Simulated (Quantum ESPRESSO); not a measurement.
# Band extrema and thermoelectric coefficients of NaLaTe2 (invented, started as CuAu-ordered zincblende), part 5 of 7

Aim: where do the bands of NaLaTe2 (invented, started as CuAu-ordered zincblende) have their extrema, how heavy are electrons and holes, and what Seebeck coefficient follows?

Quantum ESPRESSO 7.5; DFT PBEsol, scalar-relativistic, plane waves, GBRV ultrasoft pseudopotentials.

So far, gap on the ground-state mesh (eV): step 2 (a first look on a coarse mesh) 1.87; step 3 (relaxation) 2.18. The relaxed cell has a = 4.991, c = 7.228 Å (conventional setting).

## Step 6: Bands along a path

Eigenvalues along a path through the zone show the dispersion between the points of the mesh.

A path through the symmetry points, for the eye.

bands.in reads:

```
 &control
  verbosity = 'high'
    calculation='bands',
    prefix='x',
    outdir='./tmp',
    pseudo_dir='./pseudo',
 /
 &system
  nbnd = 26
    ibrav=0,
    nat=4,
    ntyp=3,
    ecutwfc=45.0,
    ecutrho=270.0,
    occupations='fixed',
 /
 &electrons
  diago_full_acc = .true.
  diago_thr_init = 1.0d-9
    conv_thr=1.0d-12,
    mixing_beta=0.7,
    electron_maxstep=100,
 /
ATOMIC_SPECIES
 Na     22.9898  Na.upf
 La    138.9055  La.upf
 Te    127.6000  Te.upf
CELL_PARAMETERS angstrom
     4.990929719    0.000000000    0.000000000
     0.000000000    4.990929719    0.000000000
     0.000000000    0.000000000    7.228454921
ATOMIC_POSITIONS crystal
 Na     0.000000000   0.000000000   0.000000000
 La     0.500000000   0.500000000   0.500000000
 Te     0.000000000   0.500000000   0.253769319
 Te     0.500000000   0.000000000   0.746230681
K_POINTS crystal
 75
   0.000000000  0.000000000  0.000000000 1
   0.000000000  0.062500000  0.000000000 1
   0.000000000  0.125000000  0.000000000 1
   0.000000000  0.187500000  0.000000000 1
   0.000000000  0.250000000  0.000000000 1
   0.000000000  0.312500000  0.000000000 1
   0.000000000  0.375000000  0.000000000 1
   0.000000000  0.437500000  0.000000000 1
      [... 67 more points cut here ...]
```

The run is started by

```sh
> OMP_NUM_THREADS=1 mpirun -n 4 pw.x -nk 4 -in bands.in > bands.out
```

The log of the run:

```text
[banner, memory and clock lines left out]
Program PWSCF v.7.5

     Atomic positions and unit cell read from directory:
     ./tmp/x.save/

     Message from routine setup:
     using ibrav=0 with symmetry is DISCOURAGED, use correct ibrav instead

     G-vector sticks info

     bravais-lattice index     =            0
     lattice parameter (alat)  =       9.4315  a.u.
     unit-cell volume          =    1215.0803 (a.u.)^3
     number of atoms/cell      =            4
     number of atomic types    =            3
     number of electrons       =        32.00
     number of Kohn-Sham states=           26
     kinetic-energy cutoff     =      45.0000  Ry
     charge density cutoff     =     270.0000  Ry
     Exchange-correlation= SLA  PW   PSX  PSC
                           (   1   4  10   8   0   0   0)

     celldm(1)=   9.431490  celldm(2)=   0.000000  celldm(3)=   0.000000
     celldm(4)=   0.000000  celldm(5)=   0.000000  celldm(6)=   0.000000

     crystal axes: (cart. coord. in units of alat)
               a(1) = (   1.000000   0.000000   0.000000 )
               a(2) = (   0.000000   1.000000   0.000000 )
               a(3) = (   0.000000   0.000000   1.448318 )

     reciprocal axes: (cart. coord. in units 2 pi/alat)
               b(1) = (  1.000000  0.000000  0.000000 )
               b(2) = (  0.000000  1.000000  0.000000 )
               b(3) = (  0.000000  0.000000  0.690456 )

     PseudoPot. # 1 for Na read from file:
     ./pseudo/Na.upf
     Pseudo is Ultrasoft, Zval =  9.0
     Using radial grid of  819 points,  5 beta functions with:
                l(1) =   0
                l(2) =   0
                l(3) =   1
                l(4) =   1
                l(5) =   2
     Q(r) pseudized with  8 coefficients,  rinner =    1.250   1.250   1.250
                                                       1.250   1.250

     PseudoPot. # 2 for La read from file:
     ./pseudo/La.upf
     Pseudo is Ultrasoft + core correction, Zval = 11.0
     Using radial grid of  995 points,  8 beta functions with:
                l(1) =   0
                l(2) =   0
                l(3) =   1
                l(4) =   1
                l(5) =   2
                l(6) =   2
                l(7) =   3
                l(8) =   3
     Q(r) pseudized with  8 coefficients,  rinner =    1.700   1.700   1.700
                                                       1.700   1.700   1.700
                                                       1.700

     PseudoPot. # 3 for Te read from file:
     ./pseudo/Te.upf
     Pseudo is Ultrasoft + core correction, Zval =  6.0
     Using radial grid of  891 points,  5 beta functions with:
                l(1) =   0
                l(2) =   0
                l(3) =   1
                l(4) =   1
                l(5) =   2
     Q(r) pseudized with  6 coefficients,  rinner =    1.800   1.800   1.800
                                                       1.800   1.800

     atomic species   valence    mass     pseudopotential
     Na                9.00    22.98980     Na( 1.00)
     La               11.00   138.90550     La( 1.00)
     Te                6.00   127.60000     Te( 1.00)

      8 Sym. Ops. (no inversion) found

   Cartesian axes

     site n.     atom                  positions (alat units)
         1        Na     tau(   1) = (   0.0000000   0.0000000   0.0000000  )
         2        La     tau(   2) = (   0.5000000   0.5000000   0.7241592  )
         3        Te     tau(   3) = (   0.0000000   0.5000000   0.3675388  )
         4        Te     tau(   4) = (   0.5000000   0.0000000   1.0807796  )

   Crystallographic axes

     site n.     atom                  positions (cryst. coord.)
         1        Na     tau(   1) = (  0.0000000  0.0000000  0.0000000  )
         2        La     tau(   2) = (  0.5000000  0.5000000  0.5000000  )
         3        Te     tau(   3) = (  0.0000000  0.5000000  0.2537693  )
         4        Te     tau(   4) = (  0.5000000  0.0000000  0.7462307  )

     number of k points=    75
                       cart. coord. in units 2pi/alat
        k(    1) = (   0.0000000   0.0000000   0.0000000), wk =   0.0266667
        k(    2) = (   0.0000000   0.0625000   0.0000000), wk =   0.0266667
        k(    3) = (   0.0000000   0.1250000   0.0000000), wk =   0.0266667
        k(    4) = (   0.0000000   0.1875000   0.0000000), wk =   0.0266667
        k(    5) = (   0.0000000   0.2500000   0.0000000), wk =   0.0266667
        k(    6) = (   0.0000000   0.3125000   0.0000000), wk =   0.0266667
        [...]

                       cryst. coord.
        k(    1) = (   0.0000000   0.0000000   0.0000000), wk =   0.0266667
        k(    2) = (   0.0000000   0.0625000   0.0000000), wk =   0.0266667
        k(    3) = (   0.0000000   0.1250000   0.0000000), wk =   0.0266667
        k(    4) = (   0.0000000   0.1875000   0.0000000), wk =   0.0266667
        k(    5) = (   0.0000000   0.2500000   0.0000000), wk =   0.0266667
        k(    6) = (   0.0000000   0.3125000   0.0000000), wk =   0.0266667
        [...]

     Dense  grid:    91059 G-vectors     FFT dimensions: (  50,  50,  72)

     Smooth grid:    49603 G-vectors     FFT dimensions: (  45,  45,  60)

     Dynamical RAM for                 wfc:       2.46 MB

     Dynamical RAM for     wfc (w. buffer):       2.46 MB

     Dynamical RAM for           str. fact:       4.17 MB

     Dynamical RAM for           local pot:       0.00 MB

     Dynamical RAM for          nlocal pot:       6.71 MB

     Dynamical RAM for                qrad:       9.50 MB

     Dynamical RAM for          rho,v,vnew:       8.29 MB

     Dynamical RAM for           G-vectors:       5.59 MB

     Dynamical RAM for          h,s,v(r/c):       0.12 MB

     Dynamical RAM for          <psi|beta>:       0.03 MB

     Dynamical RAM for                 psi:       4.91 MB

     Dynamical RAM for                hpsi:       4.91 MB

     Dynamical RAM for                spsi:       4.91 MB

     Dynamical RAM for      wfcinit/wfcrot:       4.93 MB

     Dynamical RAM for           addusdens:     194.52 MB

     The potential is recalculated from file :
     ./tmp/x.save/charge-density

     negative rho (up, down):  5.522E-02 0.000E+00
     Starting wfcs are   33 randomized atomic wfcs

     Band Structure Calculation
     Davidson diagonalization with overlap

     Computing kpt #:     1  of    19 on this pool

     Computing kpt #:     2  of    19 on this pool

     Computing kpt #:     3  of    19 on this pool

     Computing kpt #:     4  of    19 on this pool

     Computing kpt #:     5  of    19 on this pool

     Computing kpt #:     6  of    19 on this pool

     Computing kpt #:     7  of    19 on this pool

     Computing kpt #:     8  of    19 on this pool

     Computing kpt #:     9  of    19 on this pool

     Computing kpt #:    10  of    19 on this pool

     Computing kpt #:    11  of    19 on this pool

     Computing kpt #:    12  of    19 on this pool

     Computing kpt #:    13  of    19 on this pool

     Computing kpt #:    14  of    19 on this pool

     Computing kpt #:    15  of    19 on this pool

     Computing kpt #:    16  of    19 on this pool

     Computing kpt #:    17  of    19 on this pool

     Computing kpt #:    18  of    19 on this pool

     Computing kpt #:    19  of    19 on this pool

     ethr =  1.00E-09,  avg # of iterations = 40.9

     End of band structure calculation

          k = 0.0000 0.0000 0.0000 (  6169 PWs)   bands (ev):

   -48.1524 -29.6344 -20.2434 -20.2434 -20.2368 -13.3938 -13.2755 -13.2755
    -6.8331  -6.4093   0.8042   1.5652   1.5652   1.6797   2.3755   2.3755
     4.7072   5.1856   5.3234   5.3715   5.3715   5.4447   5.4447   5.4569
     5.7548   5.7836

          k = 0.0000 0.0625 0.0000 (  6175 PWs)   bands (ev):

   -48.1524 -29.6344 -20.2434 -20.2434 -20.2368 -13.3933 -13.2795 -13.2753
    -6.8247  -6.4092   0.8235   1.5398   1.5693   1.6943   2.3182   2.3704
     4.7485   5.1921   5.3223   5.3662   5.3716   5.4320   5.4398   5.4795
     5.7605   5.7866

          k = 0.0000 0.1250 0.0000 (  6180 PWs)   bands (ev):

   -48.1524 -29.6341 -20.2436 -20.2434 -20.2367 -13.3920 -13.2908 -13.2748
    -6.8005  -6.4091   0.8780   1.4825   1.5811   1.7234   2.1703   2.3558
     4.8435   5.2070   5.3191   5.3548   5.3708   5.4193   5.4286   5.5040
     5.7782   5.7975

          k = 0.0000 0.1875 0.0000 (  6188 PWs)   bands (ev):

   -48.1524 -29.6337 -20.2438 -20.2434 -20.2367 -13.3902 -13.3074 -13.2741
    -6.7631  -6.4104   0.9570   1.4174   1.5990   1.7453   1.9907   2.3335
     4.9411   5.2189   5.3134   5.3418   5.3659   5.4013   5.4192   5.5113
     5.8090   5.8262

     [... levels at further points cut ...]
          k = 0.5000 0.5000 0.3452 (  6208 PWs)   bands (ev):

   -48.1524 -29.6296 -20.2446 -20.2446 -20.2363 -13.3883 -13.3883 -13.3353
    -6.3995  -6.3995   1.1154   1.1905   1.5049   1.7253   2.0881   2.0881
     4.9775   4.9775   5.2590   5.2823   5.2823   5.3470   5.4161   5.4161
     5.4231   6.0946

     XML data file, pseudopotentials, collected wavefunctions
```

Wall time 42 s (4 MPI ranks of Arm Neoverse V2, shared host); peak memory 0.26 GiB.

The electronic bands at the labelled points (eV, zero at the Fermi or highest occupied level of the dense run; v1 is the highest filled band, c1 the lowest empty one):

```tsv
point	v4	v3	v2	v1	c1	c2	c3	c4
Γ	-0.96	-0.85	-0.15	-0.15	2.18	2.66	2.79	2.84
halfway	-0.91	-0.85	-0.63	-0.22	2.49	2.69	2.77	2.80
X	-1.06	-0.85	-0.49	-0.30	2.58	2.71	2.74	2.76
halfway	-0.85	-0.60	-0.54	-0.36	2.45	2.52	2.75	2.79
M	-0.49	-0.46	-0.46	-0.43	2.35	2.35	2.74	2.81
halfway	-1.03	-0.79	-0.61	-0.35	2.42	2.64	2.77	2.79
Γ	-0.96	-0.85	-0.15	-0.15	2.18	2.66	2.79	2.84
halfway	-1.02	-1.00	-0.07	-0.07	2.37	2.64	2.79	2.83
Z	-1.07	-1.07	0.00	0.00	2.53	2.72	2.72	2.79
halfway	-0.98	-0.82	-0.42	-0.13	2.62	2.69	2.76	2.77
R	-0.87	-0.85	-0.38	-0.28	2.68	2.71	2.73	2.75
halfway	-0.91	-0.80	-0.68	-0.37	2.58	2.67	2.73	2.76
A	-1.02	-0.80	-0.44	-0.44	2.45	2.45	2.73	2.75
halfway	-0.98	-0.83	-0.61	-0.38	2.62	2.72	2.75	2.78
Z	-1.07	-1.07	0.00	0.00	2.53	2.72	2.72	2.79
jump to X	-1.06	-0.85	-0.49	-0.30	2.58	2.71	2.74	2.76
halfway	-0.93	-0.86	-0.43	-0.29	2.64	2.70	2.73	2.75
R	-0.87	-0.85	-0.38	-0.28	2.68	2.71	2.73	2.75
jump to M	-0.49	-0.46	-0.46	-0.43	2.35	2.35	2.74	2.81
halfway	-0.72	-0.58	-0.45	-0.45	2.39	2.39	2.73	2.80
A	-1.02	-0.80	-0.44	-0.44	2.45	2.45	2.73	2.75
```

The path shows an indirect gap of 2.18 eV (valence top at Z, conduction bottom at Γ). The least direct gap is 2.33 eV.

## Step 7: Search between mesh points

An extremum need not lie on a mesh point. Small steps around each candidate give slope and curvature, and a Newton step moves towards the true extremum.

Edit bands.in of step 6 so:

```diff
@@ -37,11 +37,11 @@
 K_POINTS crystal
- 75
-   0.000000000  0.000000000  0.000000000 1
-   0.000000000  0.062500000  0.000000000 1
-   0.000000000  0.125000000  0.000000000 1
-   0.000000000  0.187500000  0.000000000 1
-   0.000000000  0.250000000  0.000000000 1
-   0.000000000  0.312500000  0.000000000 1
-   0.000000000  0.375000000  0.000000000 1
-   0.000000000  0.437500000  0.000000000 1
-      [... 67 more points cut here ...]
+ 38
+   0.416666667  0.416666667  0.000000000 1
+   0.458333333  0.416666667  0.000000000 1
+   0.416666667  0.458333333  0.000000000 1
+   0.416666667  0.416666667  0.060346596 1
+   0.446129449  0.446129449  0.000000000 1
+   0.446129449  0.387203884  0.000000000 1
+   0.446129449  0.416666667  0.042671488 1
+   0.446129449  0.416666667 -0.042671488 1
+      [... 30 more points cut here ...]
```

The log of the run:

```text
[banner, memory and clock lines left out]
Program PWSCF v.7.5

     Atomic positions and unit cell read from directory:
     ./tmp/x.save/

     Message from routine setup:
     using ibrav=0 with symmetry is DISCOURAGED, use correct ibrav instead

     G-vector sticks info

     bravais-lattice index     =            0
     lattice parameter (alat)  =       9.4315  a.u.
     unit-cell volume          =    1215.0803 (a.u.)^3
     number of atoms/cell      =            4
     number of atomic types    =            3
     number of electrons       =        32.00
     number of Kohn-Sham states=           26
     kinetic-energy cutoff     =      45.0000  Ry
     charge density cutoff     =     270.0000  Ry
     Exchange-correlation= SLA  PW   PSX  PSC
                           (   1   4  10   8   0   0   0)

     celldm(1)=   9.431490  celldm(2)=   0.000000  celldm(3)=   0.000000
     celldm(4)=   0.000000  celldm(5)=   0.000000  celldm(6)=   0.000000

     crystal axes: (cart. coord. in units of alat)
               a(1) = (   1.000000   0.000000   0.000000 )
               a(2) = (   0.000000   1.000000   0.000000 )
               a(3) = (   0.000000   0.000000   1.448318 )

     reciprocal axes: (cart. coord. in units 2 pi/alat)
               b(1) = (  1.000000  0.000000  0.000000 )
               b(2) = (  0.000000  1.000000  0.000000 )
               b(3) = (  0.000000  0.000000  0.690456 )

     PseudoPot. # 1 for Na read from file:
     ./pseudo/Na.upf
     Pseudo is Ultrasoft, Zval =  9.0
     Using radial grid of  819 points,  5 beta functions with:
                l(1) =   0
                l(2) =   0
                l(3) =   1
                l(4) =   1
                l(5) =   2
     Q(r) pseudized with  8 coefficients,  rinner =    1.250   1.250   1.250
                                                       1.250   1.250

     PseudoPot. # 2 for La read from file:
     ./pseudo/La.upf
     Pseudo is Ultrasoft + core correction, Zval = 11.0
     Using radial grid of  995 points,  8 beta functions with:
                l(1) =   0
                l(2) =   0
                l(3) =   1
                l(4) =   1
                l(5) =   2
                l(6) =   2
                l(7) =   3
                l(8) =   3
     Q(r) pseudized with  8 coefficients,  rinner =    1.700   1.700   1.700
                                                       1.700   1.700   1.700
                                                       1.700

     PseudoPot. # 3 for Te read from file:
     ./pseudo/Te.upf
     Pseudo is Ultrasoft + core correction, Zval =  6.0
     Using radial grid of  891 points,  5 beta functions with:
                l(1) =   0
                l(2) =   0
                l(3) =   1
                l(4) =   1
                l(5) =   2
     Q(r) pseudized with  6 coefficients,  rinner =    1.800   1.800   1.800
                                                       1.800   1.800

     atomic species   valence    mass     pseudopotential
     Na                9.00    22.98980     Na( 1.00)
     La               11.00   138.90550     La( 1.00)
     Te                6.00   127.60000     Te( 1.00)

      8 Sym. Ops. (no inversion) found

   Cartesian axes

     site n.     atom                  positions (alat units)
         1        Na     tau(   1) = (   0.0000000   0.0000000   0.0000000  )
         2        La     tau(   2) = (   0.5000000   0.5000000   0.7241592  )
         3        Te     tau(   3) = (   0.0000000   0.5000000   0.3675388  )
         4        Te     tau(   4) = (   0.5000000   0.0000000   1.0807796  )

   Crystallographic axes

     site n.     atom                  positions (cryst. coord.)
         1        Na     tau(   1) = (  0.0000000  0.0000000  0.0000000  )
         2        La     tau(   2) = (  0.5000000  0.5000000  0.5000000  )
         3        Te     tau(   3) = (  0.0000000  0.5000000  0.2537693  )
         4        Te     tau(   4) = (  0.5000000  0.0000000  0.7462307  )

     number of k points=    38
                       cart. coord. in units 2pi/alat
        k(    1) = (   0.4166667   0.4166667   0.0000000), wk =   0.0526316
        k(    2) = (   0.4583333   0.4166667   0.0000000), wk =   0.0526316
        k(    3) = (   0.4166667   0.4583333   0.0000000), wk =   0.0526316
        k(    4) = (   0.4166667   0.4166667   0.0416667), wk =   0.0526316
        k(    5) = (   0.4461294   0.4461294   0.0000000), wk =   0.0526316
        k(    6) = (   0.4461294   0.3872039   0.0000000), wk =   0.0526316
        [...]

                       cryst. coord.
        k(    1) = (   0.4166667   0.4166667   0.0000000), wk =   0.0526316
        k(    2) = (   0.4583333   0.4166667   0.0000000), wk =   0.0526316
        k(    3) = (   0.4166667   0.4583333   0.0000000), wk =   0.0526316
        k(    4) = (   0.4166667   0.4166667   0.0603466), wk =   0.0526316
        k(    5) = (   0.4461294   0.4461294   0.0000000), wk =   0.0526316
        k(    6) = (   0.4461294   0.3872039   0.0000000), wk =   0.0526316
        [...]

     Dense  grid:    91059 G-vectors     FFT dimensions: (  50,  50,  72)

     Smooth grid:    49603 G-vectors     FFT dimensions: (  45,  45,  60)

     Dynamical RAM for                 wfc:       2.46 MB

     Dynamical RAM for     wfc (w. buffer):       2.46 MB

     Dynamical RAM for           str. fact:       4.17 MB

     Dynamical RAM for           local pot:       0.00 MB

     Dynamical RAM for          nlocal pot:       6.71 MB

     Dynamical RAM for                qrad:       9.50 MB

     Dynamical RAM for          rho,v,vnew:       8.29 MB

     Dynamical RAM for           G-vectors:       5.59 MB

     Dynamical RAM for          h,s,v(r/c):       0.12 MB

     Dynamical RAM for          <psi|beta>:       0.03 MB

     Dynamical RAM for                 psi:       4.91 MB

     Dynamical RAM for                hpsi:       4.91 MB

     Dynamical RAM for                spsi:       4.91 MB

     Dynamical RAM for      wfcinit/wfcrot:       4.93 MB

     Dynamical RAM for           addusdens:     194.52 MB

     The potential is recalculated from file :
     ./tmp/x.save/charge-density

     negative rho (up, down):  5.522E-02 0.000E+00
     Starting wfcs are   33 randomized atomic wfcs

     Band Structure Calculation
     Davidson diagonalization with overlap

     Computing kpt #:     1  of    10 on this pool

     Computing kpt #:     2  of    10 on this pool

     Computing kpt #:     3  of    10 on this pool

     Computing kpt #:     4  of    10 on this pool

     Computing kpt #:     5  of    10 on this pool

     Computing kpt #:     6  of    10 on this pool

     Computing kpt #:     7  of    10 on this pool

     Computing kpt #:     8  of    10 on this pool

     Computing kpt #:     9  of    10 on this pool

     Computing kpt #:    10  of    10 on this pool

     ethr =  1.00E-09,  avg # of iterations = 31.7

     End of band structure calculation

          k = 0.4167 0.4167 0.0000 (  6214 PWs)   bands (ev):

   -48.1524 -29.6299 -20.2445 -20.2445 -20.2363 -13.3862 -13.3813 -13.3335
    -6.4262  -6.3982   0.8564   0.9130   1.9650   1.9796   2.0297   2.1594
     4.8263   4.9141   5.2783   5.3273   5.3371   5.3663   5.4186   5.4304
     5.5278   5.5626

          k = 0.4583 0.4167 0.0000 (  6213 PWs)   bands (ev):

   -48.1524 -29.6298 -20.2446 -20.2445 -20.2363 -13.3879 -13.3832 -13.3340
    -6.4139  -6.3993   0.8381   0.8958   1.9829   2.0022   2.0654   2.1388
     4.8417   4.9017   5.2739   5.3309   5.3392   5.3640   5.4243   5.4351
     5.5147   5.5271

          k = 0.4167 0.4583 0.0000 (  6213 PWs)   bands (ev):

   -48.1524 -29.6298 -20.2446 -20.2445 -20.2363 -13.3879 -13.3832 -13.3340
    -6.4139  -6.3993   0.8381   0.8958   1.9829   2.0022   2.0654   2.1388
     4.8417   4.9017   5.2739   5.3309   5.3392   5.3640   5.4243   5.4351
     5.5147   5.5271

          k = 0.4167 0.4167 0.0417 (  6225 PWs)   bands (ev):

   -48.1524 -29.6299 -20.2445 -20.2445 -20.2363 -13.3862 -13.3813 -13.3335
    -6.4260  -6.3984   0.8629   0.9201   1.9435   1.9941   2.0197   2.1541
     4.8309   4.9165   5.2783   5.3271   5.3369   5.3658   5.4178   5.4301
     5.5073   5.6021

     [... levels at further points cut ...]
          k = 0.3333 0.3039 0.0295 (  6210 PWs)   bands (ev):

   -48.1524 -29.6310 -20.2443 -20.2442 -20.2364 -13.3830 -13.3572 -13.3245
    -6.5227  -6.4023   0.9661   1.1577   1.6670   1.8509   1.9409   2.1857
     4.8542   5.0547   5.2938   5.3231   5.3332   5.3814   5.3985   5.4130
     5.5844   5.8411

     XML data file, pseudopotentials, collected wavefunctions
```

It took 20 s on 4 MPI ranks; peak memory 0.26 GiB.

(Part 5 of 7 ends here.)

[Launcher and loader lines and one remark on files are left out of these logs.]

[Logs are printed without paths, hosts, clocks, repeated set-up lines and the standing remarks that a program may print on its own settings, such as how far it seeks lower states.]

[Hosts, paths, dates, database ids (printed as entryN), source tags and the programs' standing remarks are cut or masked in the printed files.]
